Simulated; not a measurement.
# Squeezing and shearing random alloy of the tetragonal HfO2 with Si on Hf sites line, x = 0.0312 (96 atoms)

Aim: relax random alloy of the tetragonal HfO2 with Si on Hf sites line, x = 0.0312 (96 atoms), then change its volume and shape to read moduli from the stress.

Calculated with an electronic-structure code; Kohn-Sham DFT, PBE, PAW (set soft_2), plane waves.

### Step 1. The structure

The cell holds 96 atoms: 31 Hf, 64 O and 1 Si. Its edges and angles: a = 10.132 Å, b = 10.132 Å, c = 10.437 Å, α = 90.0°, β = 90.0°, γ = 90.0°. It derives from HfO2 (tetragonal HfO2 with Si on Hf sites) and SiO2, repeated 2×2×2. Tetragonal HfO2 with Si on Hf sites: 96 atoms, 1 of 32 Hf sites given to Si at random, cell and internal coordinates interpolated linearly between the end members (Vegard's rule); not relaxed, displaced by a Gaussian of 0.02 Å. Lattice constants are starting values near those of PBE.

What the set-up can't give: Sampling is at Γ alone. Spin–orbit coupling is left out, which matters for the levels of the heavy elements.

### Step 2. Single point at the start

A single point comes first, to see the forces before anything moves.

input.yaml

```yaml
crystal:
  lattice:
    - [10.13202, 0.0, 0.0]
    - [0.0, 10.13202, 0.0]
    - [0.0, 0.0, 10.4373]
  atoms:
    - { symbol: Hf, position: [0.25321, 0.37379, 0.12399] }
    - { symbol: Hf, position: [0.24788, 0.12671, 0.37059] }
    - { symbol: O, position: [0.12844, 0.9985, 0.02561] }
    - { symbol: O, position: [0.12451, 0.00289, 0.27105] }
    - { symbol: O, position: [0.37436, 0.99924, 0.47717] }
    - { symbol: O, position: [0.37283, 0.99966, 0.22332] }
    - { symbol: Hf, position: [8.0e-05, 0.12615, 0.12289] }
    - { symbol: Hf, position: [0.00226, 0.37678, 0.37596] }
    - { symbol: O, position: [0.37678, 0.24865, 0.02476] }
    - { symbol: O, position: [0.37315, 0.24947, 0.27602] }
    - { symbol: O, position: [0.12363, 0.24922, 0.47368] }
    - { symbol: O, position: [0.12333, 0.24868, 0.22498] }
    - { symbol: Hf, position: [0.24779, 0.37546, 0.62818] }
    - { symbol: Hf, position: [0.25146, 0.12462, 0.8733] }
    - { symbol: O, position: [0.12353, 0.00334, 0.5251] }
    - { symbol: O, position: [0.12374, 0.00038, 0.77902] }
    - { symbol: O, position: [0.37524, 0.00122, 0.97558] }
    - { symbol: O, position: [0.3743, 0.99774, 0.72433] }
    - { symbol: Hf, position: [0.99959, 0.12616, 0.62661] }
    - { symbol: Hf, position: [0.00184, 0.37556, 0.8767] }
    - { symbol: O, position: [0.37351, 0.25247, 0.52598] }
    - { symbol: O, position: [0.37441, 0.25096, 0.77486] }
    - { symbol: O, position: [0.12723, 0.253, 0.97919] }
    - { symbol: O, position: [0.12224, 0.24715, 0.72403] }
    - { symbol: Hf, position: [0.25032, 0.87673, 0.1256] }
    - { symbol: Hf, position: [0.24601, 0.6244, 0.37659] }
    - { symbol: O, position: [0.12545, 0.5015, 0.02457] }
    - { symbol: O, position: [0.1246, 0.50037, 0.27579] }
    - { symbol: O, position: [0.37539, 0.50023, 0.47371] }
    - { symbol: O, position: [0.37575, 0.50024, 0.22716] }
    - { symbol: Hf, position: [0.00237, 0.62537, 0.12428] }
    - { symbol: Hf, position: [0.99874, 0.87584, 0.37515] }
    - { symbol: O, position: [0.37432, 0.75009, 0.02381] }
    - { symbol: O, position: [0.37638, 0.74912, 0.27735] }
    - { symbol: O, position: [0.1258, 0.75117, 0.4729] }
    - { symbol: O, position: [0.12533, 0.75146, 0.22317] }
    - { symbol: Hf, position: [0.24947, 0.87506, 0.62237] }
    - { symbol: Si, position: [0.25062, 0.62667, 0.87335] }
    - { symbol: O, position: [0.12569, 0.49741, 0.52493] }
    - { symbol: O, position: [0.12181, 0.50221, 0.77578] }
    - { symbol: O, position: [0.37495, 0.49847, 0.97744] }
    - { symbol: O, position: [0.37888, 0.49633, 0.72737] }
    - { symbol: Hf, position: [0.00321, 0.62567, 0.6227] }
    - { symbol: Hf, position: [0.0017, 0.87464, 0.87384] }
    - { symbol: O, position: [0.37257, 0.75109, 0.52652] }
    - { symbol: O, position: [0.37377, 0.75103, 0.77281] }
    - { symbol: O, position: [0.12658, 0.75009, 0.97464] }
    - { symbol: O, position: [0.1248, 0.75172, 0.72644] }
    - { symbol: Hf, position: [0.75105, 0.37527, 0.12515] }
    - { symbol: Hf, position: [0.75122, 0.12546, 0.37631] }
    - { symbol: O, position: [0.62439, 0.99519, 0.02699] }
    - { symbol: O, position: [0.62932, 0.00087, 0.27481] }
    - { symbol: O, position: [0.87473, 0.99976, 0.47503] }
    - { symbol: O, position: [0.87279, 0.99898, 0.22309] }
    - { symbol: Hf, position: [0.50049, 0.12441, 0.12595] }
    - { symbol: Hf, position: [0.49966, 0.37695, 0.37541] }
    - { symbol: O, position: [0.87932, 0.24626, 0.02376] }
    - { symbol: O, position: [0.87678, 0.25499, 0.27452] }
    - { symbol: O, position: [0.62509, 0.24955, 0.47755] }
    - { symbol: O, position: [0.62443, 0.25134, 0.22439] }
    - { symbol: Hf, position: [0.74749, 0.37562, 0.62596] }
    - { symbol: Hf, position: [0.75255, 0.12478, 0.87382] }
    - { symbol: O, position: [0.62611, 0.00048, 0.52554] }
    - { symbol: O, position: [0.62486, 0.00229, 0.77571] }
    - { symbol: O, position: [0.87876, 0.00219, 0.97626] }
    - { symbol: O, position: [0.87179, 0.00119, 0.72581] }
    - { symbol: Hf, position: [0.5016, 0.12706, 0.62423] }
    - { symbol: Hf, position: [0.50163, 0.37389, 0.87875] }
    - { symbol: O, position: [0.87237, 0.24652, 0.52184] }
    - { symbol: O, position: [0.87324, 0.24779, 0.77875] }
    - { symbol: O, position: [0.62436, 0.24735, 0.97714] }
    - { symbol: O, position: [0.62384, 0.24756, 0.72668] }
    - { symbol: Hf, position: [0.75123, 0.87414, 0.1277] }
    - { symbol: Hf, position: [0.75025, 0.62819, 0.37596] }
    - { symbol: O, position: [0.62808, 0.50022, 0.02266] }
    - { symbol: O, position: [0.62983, 0.49892, 0.27462] }
    - { symbol: O, position: [0.87362, 0.4996, 0.47547] }
    - { symbol: O, position: [0.8754, 0.5013, 0.22843] }
    [... 12 atom lines left out ...]
    - { symbol: Hf, position: [0.50165, 0.62805, 0.62645] }
    - { symbol: Hf, position: [0.50175, 0.87327, 0.87334] }
    - { symbol: O, position: [0.87216, 0.75243, 0.52451] }
    - { symbol: O, position: [0.87776, 0.74846, 0.77416] }
    - { symbol: O, position: [0.62519, 0.75182, 0.97512] }
    - { symbol: O, position: [0.62542, 0.75003, 0.72534] }
kpoints:
  mp_grid: { grid: [1, 1, 1] }
hamiltonian:
  xc: pbe
scf:
  occupations: { method: gaussian, width: 0.05 }
output:
  forces: true
```

Started as:

```sh
$ dft run input.yaml --threads 4 --pin off --max-ram 8192MiB --backend cpu --events-out ev --progress --plain --runs-dir out
```

Numbers of over 12 decimals in the logs are rounded to 6 here.

The program printed:

```text
Engine: dft, aarch64-unknown-linux-gnu
Pseudopotentials: kind: paw
Pseudopotential: Hf, paw, valence charge 26, recommended cutoff 420 eV (normal), Hf.paw
Pseudopotential: O, paw, valence charge 6, recommended cutoff 420 eV (normal), O.paw
Pseudopotential: Si, paw, valence charge 4, recommended cutoff 420 eV (normal), Si.paw
[... 5 lines on functional and potentials left out ...]
Crystal: 96 atoms, lattice volume = 1071.471 Å³
Basis set: ecut = 420 eV, 20943 PW (Γ), exchange–correlation on 144×144×144 points (8 copies of the dense FFT grid, shifted against one another)
Bands: 693, of which v1, the nominal top of the filled ones, is band 597 counted from 1 (596 counted from 0)
Symmetry: 1 space group operations
Space group: P1 (ITA 1), of the structure as read, at distance tolerance 1.0e-4 Å
k-points: 1
[... 7 lines on functional and potentials left out ...]
Initial density: superposition of atomic densities (neutral atoms: chi_scale 0, normalization atom), corrected by the library's trained network
Initial wavefunctions: pseudopotential atomic-orbital guess
Functional: x = pbe(κ = 0.804, μ = 0.219515), c = pbe(β = 0.066725)
SCF iter   1: F=—  HF=-524474.332446 eV  |F-HF|=—  |Δ(HF+E_count)|=         —  Δρ=4.69e-3  dr2=3.59e-1  ethr=1.77e-3  ⟨swp⟩=5.0  Hψ=2096  notcnv=0  defer=43
preconditioner: auto → Resta (q_TF=auto, 2.778 Å⁻¹)  ε∞=5.7  [insulator: Δε(μ)=2.730 eV  Ē_g=17.531 eV  σ=0.050 eV  W_gap=1.00  n_scr=388 (ndim 8)  ℏωp=38.2 eV  f_vac=0.059  D(μ)=0.00/eV (n_scr^D=0)  ε∞_Penn≈5.7]
SCF iter   2: F=—  HF=-524474.281314 eV  |F-HF|=—  |Δ(HF+E_count)|=   5.11e-2  Δρ=2.47e-3  dr2=8.71e-2  ethr=3.00e-5  ⟨swp⟩=2.0  Hψ=1260  notcnv=0  defer=89
SCF iter   3: F=—  HF=-524474.268106 eV  |F-HF|=—  |Δ(HF+E_count)|=   1.32e-2  Δρ=1.12e-3  dr2=1.87e-2  ethr=7.30e-6  ⟨swp⟩=2.0  Hψ=1075  notcnv=0  defer=88
automatic band count: iteration 3 solves 692 bands in place of 693: the levels show a gap, and the empty bands left out lie too high to hold charge; the band table lists the bands solved (type scf.n_extra_bands for more)
SCF iter   4: F=—  HF=-524474.264531 eV  |F-HF|=—  |Δ(HF+E_count)|=   3.57e-3  Δρ=3.43e-4  dr2=1.35e-3  ethr=1.57e-6  ⟨swp⟩=2.0  Hψ=1077  notcnv=0  defer=88
SCF iter   5: F=—  HF=-524474.264615 eV  |F-HF|=—  |Δ(HF+E_count)|=   8.33e-5  Δρ=2.15e-4  dr2=4.25e-4  ethr=1.13e-7  ⟨swp⟩=2.0  Hψ=1269  notcnv=0  defer=88
SCF iter   6: F=—  HF=-524474.264543 eV  |F-HF|=—  |Δ(HF+E_count)|=   7.12e-5  Δρ=5.08e-5  dr2=2.57e-5  ethr=3.56e-8  ⟨swp⟩=2.0  Hψ=1077  notcnv=0  defer=88
SCF iter   7: F=—  HF=-524474.264889 eV  |F-HF|=—  |Δ(HF+E_count)|=   3.46e-4  Δρ=2.58e-5  dr2=7.21e-6  ethr=2.15e-9  ⟨swp⟩=2.0  Hψ=1193  notcnv=0  defer=88
SCF iter   8: F=—  HF=-524474.264891 eV  |F-HF|=—  |Δ(HF+E_count)|=   1.20e-6  Δρ=1.15e-5  dr2=1.27e-6  ethr=6.04e-10  ⟨swp⟩=2.0  Hψ=1198  notcnv=0  defer=88
SCF iter   9: F=—  HF=-524474.264891 eV  |F-HF|=—  |Δ(HF+E_count)|=   4.96e-7  Δρ=4.29e-6  dr2=1.77e-7  ethr=1.06e-10  ⟨swp⟩=2.0  Hψ=1200  notcnv=0  defer=88
SCF iter  10: F=-524474.264891 eV  HF=-524474.264891 eV  |F-HF|=5.47e-9  |Δ(HF+E_count)|=   1.25e-7  Δρ=2.10e-6  dr2=4.79e-8  ethr=8.38e-12  ⟨swp⟩=5.0  Hψ=2774  notcnv=0
SCF 1 converged in 10 iterations: F = -524474.264891 eV  dr2 = 4.79e-8
  greatest PAW one-centre occupation: 0.999 electrons in one spin orbital (limit 2), on the Hf atom at site 73 (counted from 0), in its partial waves of l = 0
SCF converged after 10 iterations
Free energy (F): -524474.264891 eV
Harris-Foulkes:  -524474.264891 eV  (|F-HF|=5.47e-9)
Internal energy: -524474.264891 eV  (E = F + TS)
E sigma→0 (E₀):  -524474.264891 eV
Fermi energy:    15.825576 eV
--- Per-component energies (eV) ---
  E_band       = 776.694055
  E_kinetic    = 24323.209372
  E_local      = -186259.970828  (includes V_loc(G=0)·N_el)
  E_nonlocal   = -35441.422095
  E_hartree    = 85291.116659
  E_xc         = -14083.548710
  E_vxc        = -14334.247729  (∫ρ·V_xc dr)
  E_paw        = -225365.224072  (= ΣΔE_a)
  E_vpaw       = 41906.759078  (= ΣTr[D̂ρ^β])
  E_aug_tail   = 0.160345  (compensation charges beyond the density's cutoff)
  E_ewald      = -172938.585562
  E_smearing   = -0.000000  (= −TS)
  E_closure    = 0.000000  (closes the sum)
  Σ components = -524474.264891   (vs F -524474.264891, Δ=0.00e0)
--- Forces (eV/Å), atoms counted from 1 ---
  atom   1  Hf    -0.70924125     0.10837620     0.09287936
  atom   2  Hf    -0.00955296    -0.32138842     0.70606674
  atom   3  O     -0.45438284     0.31925004    -0.05489076
  atom   4  O     -0.31759794    -0.54775201     0.67984390
  atom   5  O      0.00431116     0.11008735    -0.70927504
  atom   6  O      0.51833963     0.24601945     0.37190434
  atom   7  Hf     0.19541281    -0.64640892     0.32961223
  atom   8  Hf    -0.76707108    -0.22316532    -0.21964926
  atom   9  O     -0.02657505     0.36821679     0.18566745
  atom  10  O      0.34939103     0.32512236    -0.16622636
  atom  11  O      0.08452714     0.09031713     0.12202017
  atom  12  O      0.59450288     0.50790092    -0.09511014
  atom  13  Hf     1.04472743    -0.21768443    -0.15175817
  atom  14  Hf     0.06529461    -0.20792315     0.52621077
[...]
atom  95  O     -0.04430419    -0.37922200    -0.22019676
  atom  96  O     -0.17019696     0.29710501     0.27120731
  max |Σ_I F_I| component: 1.76e-5 eV/Å
```

Wall time 26 s (4 threads of Arm Neoverse V2, shared host); peak memory 2 GiB; 100 s of CPU time.

In the SCF lines HF is the Harris–Foulkes energy and dr2 the Hartree energy of the density residual, in eV; the loop may stop once dr2 is under the threshold and the program's other checks hold. Hψ counts applications of the Hamiltonian.

The r.m.s. force at the start is 0.52 eV/Å.

[end of part 1 of 4]

[Logs are printed without paths, hosts, clocks, repeated set-up lines and the standing remarks that a program may print on its own settings, such as how far it seeks lower states.]

[Hosts, paths, dates, database ids (printed as entryN), source tags and the programs' standing remarks are cut or masked in the printed files.]
